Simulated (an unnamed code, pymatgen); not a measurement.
**Indexing a powder pattern**

The list is the powder pattern of one crystalline phase, taken with neutrons of λ = 1 Å. It contains Tl, Ag, Cu and O. Its calculated density is 8.57 g/cm³.

The pattern is calculated, not measured: kinematic powder neutron diffraction, constant wavelength, bound coherent scattering lengths of natural elements, Lorentz factor 1/(sin² θ cos θ), nuclear scattering alone (pymatgen; no thermal factor). Listed are all lines between 2° and 30°, the first 20.

| 2θ (°) | d (Å) | I |
| --- | --- | --- |
| 10.152 | 5.6514 | 11.0 |
| 11.047 | 5.1944 | 0.4 |
| 18.010 | 3.1945 | 2.0 |
| 19.975 | 2.8830 | 6.1 |
| 20.384 | 2.8257 | 2.2 |
| 20.411 | 2.8219 | 0.4 |
| 20.879 | 2.7594 | 5.6 |
| 21.014 | 2.7419 | 10.3 |
| 22.199 | 2.5972 | 31.6 |
| 22.705 | 2.5400 | 3.5 |
| 25.329 | 2.2806 | 4.8 |
| 25.665 | 2.2512 | 100.0 |
| 26.784 | 2.1588 | 0.8 |
| 27.096 | 2.1344 | 0.2 |
| 27.224 | 2.1245 | 2.5 |
| 27.747 | 2.0852 | 0.4 |
| 28.285 | 2.0463 | 8.4 |
| 28.509 | 2.0306 | 3.9 |
| 28.911 | 2.0030 | 0.1 |
| 29.091 | 1.9909 | 4.4 |

Q: What are the crystal system, the lattice parameters and the possible space groups?

A cell with monoclinic axes accounts for every line: 1/d² = h²a*² + k²b*² + l²c*² + 2hl a*c* cos β*. Least squares over the listed lines gives a*² = 0.037062, b*² = 0.094266, c*² = 0.031310 and 2a*c* cos β* = 0.029623 Å⁻².

| 2θ (°) | 1/d² obs | hkl | 1/d² calc |
| --- | --- | --- | --- |
| 10.152 | 0.03131 | 001 | 0.03131 |
| 11.047 | 0.03706 | 100 | 0.03706 |
| 18.010 | 0.09799 | 101 | 0.09800 |
| 19.975 | 0.12032 | 2 0 -1 | 0.12031 |
| 20.384 | 0.12524 | 002 | 0.12524 |
| 20.411 | 0.12557 | 011 | 0.12558 |
| 20.879 | 0.13133 | 110 | 0.13133 |
| 21.014 | 0.13301 | 1 1 -1 | 0.13301 |
| 22.199 | 0.14825 | 200 | 0.14825 |
| 22.705 | 0.15499 | 2 0 -2 | 0.15499 |
| 25.329 | 0.19227 | 111 | 0.19226 |
| 25.665 | 0.19732 | 1 1 -2 | 0.19732 |
| 26.784 | 0.21458 | 2 1 -1 | 0.21458 |
| 27.096 | 0.21951 | 012 | 0.21951 |
| 27.224 | 0.22155 | 102 | 0.22155 |
| 27.747 | 0.22998 | 1 0 -3 | 0.22998 |
| 28.285 | 0.23880 | 201 | 0.23880 |
| 28.509 | 0.24252 | 210 | 0.24251 |
| 28.911 | 0.24926 | 2 1 -2 | 0.24926 |
| 29.091 | 0.25230 | 2 0 -3 | 0.25230 |

Cell: a = 5.7682 Å, b = 3.2570 Å, c = 6.2757 Å, β = 115.77°; volume 106.2 Å³. Other choices of a and c in the same plane describe the same lattice.

In the true structure no condition holds for general hkl: the lattice is primitive. The space group sets no further condition on zones or rows. Absences alone leave P2, Pm and P2/m; intensities must choose among them. The listed lines don't settle it: they also obey conditions that the true group lacks (for one, 0k0: k=2n), since the lines that break them are weak, overlapped or out of range. Groups such as P2_1 and P2_1/m, each with conditions of its own, can't be excluded from this list.

The cell's mass is ρV/1.6605 = 548 u, which 1 × TlCuAg2O4 (547.66 u each) matches.

The pattern was computed from this structure, TlCuAg2O4, P2/m (no. 10):

| site | atom | x | y | z |
| --- | --- | --- | --- | --- |
| 1h | Tl | 1/2 | 1/2 | 1/2 |
| 1e | Ag | 1/2 | 1/2 | 0 |
| 1a | Ag | 0 | 0 | 0 |
| 1c | Cu | 0 | 0 | 1/2 |
| 2n | O | 0.9408 | 1/2 | 0.7416 |
| 2m | O | 0.3644 | 0 | 0.6884 |

A made-up structure: cell and coordinates come from a PBE relaxation of a made-up starting structure.

What the underlying runs cost (TlCuAg2O4), all on 4 threads of Intel Xeon Platinum 8488C (Sapphire Rapids), shared host:

| program | run | level | atoms | k-mesh | cutoff | wall time |
| --- | --- | --- | --- | --- | --- | --- |
| pymatgen | neutron powder pattern | – | – | – | – | 1.4 s |
| unnamed code | cell relaxation | PBE, spin-polarised | 8 | 5×8×5 | 420 eV | 3 min |

[A formula made up here can match a known compound.]
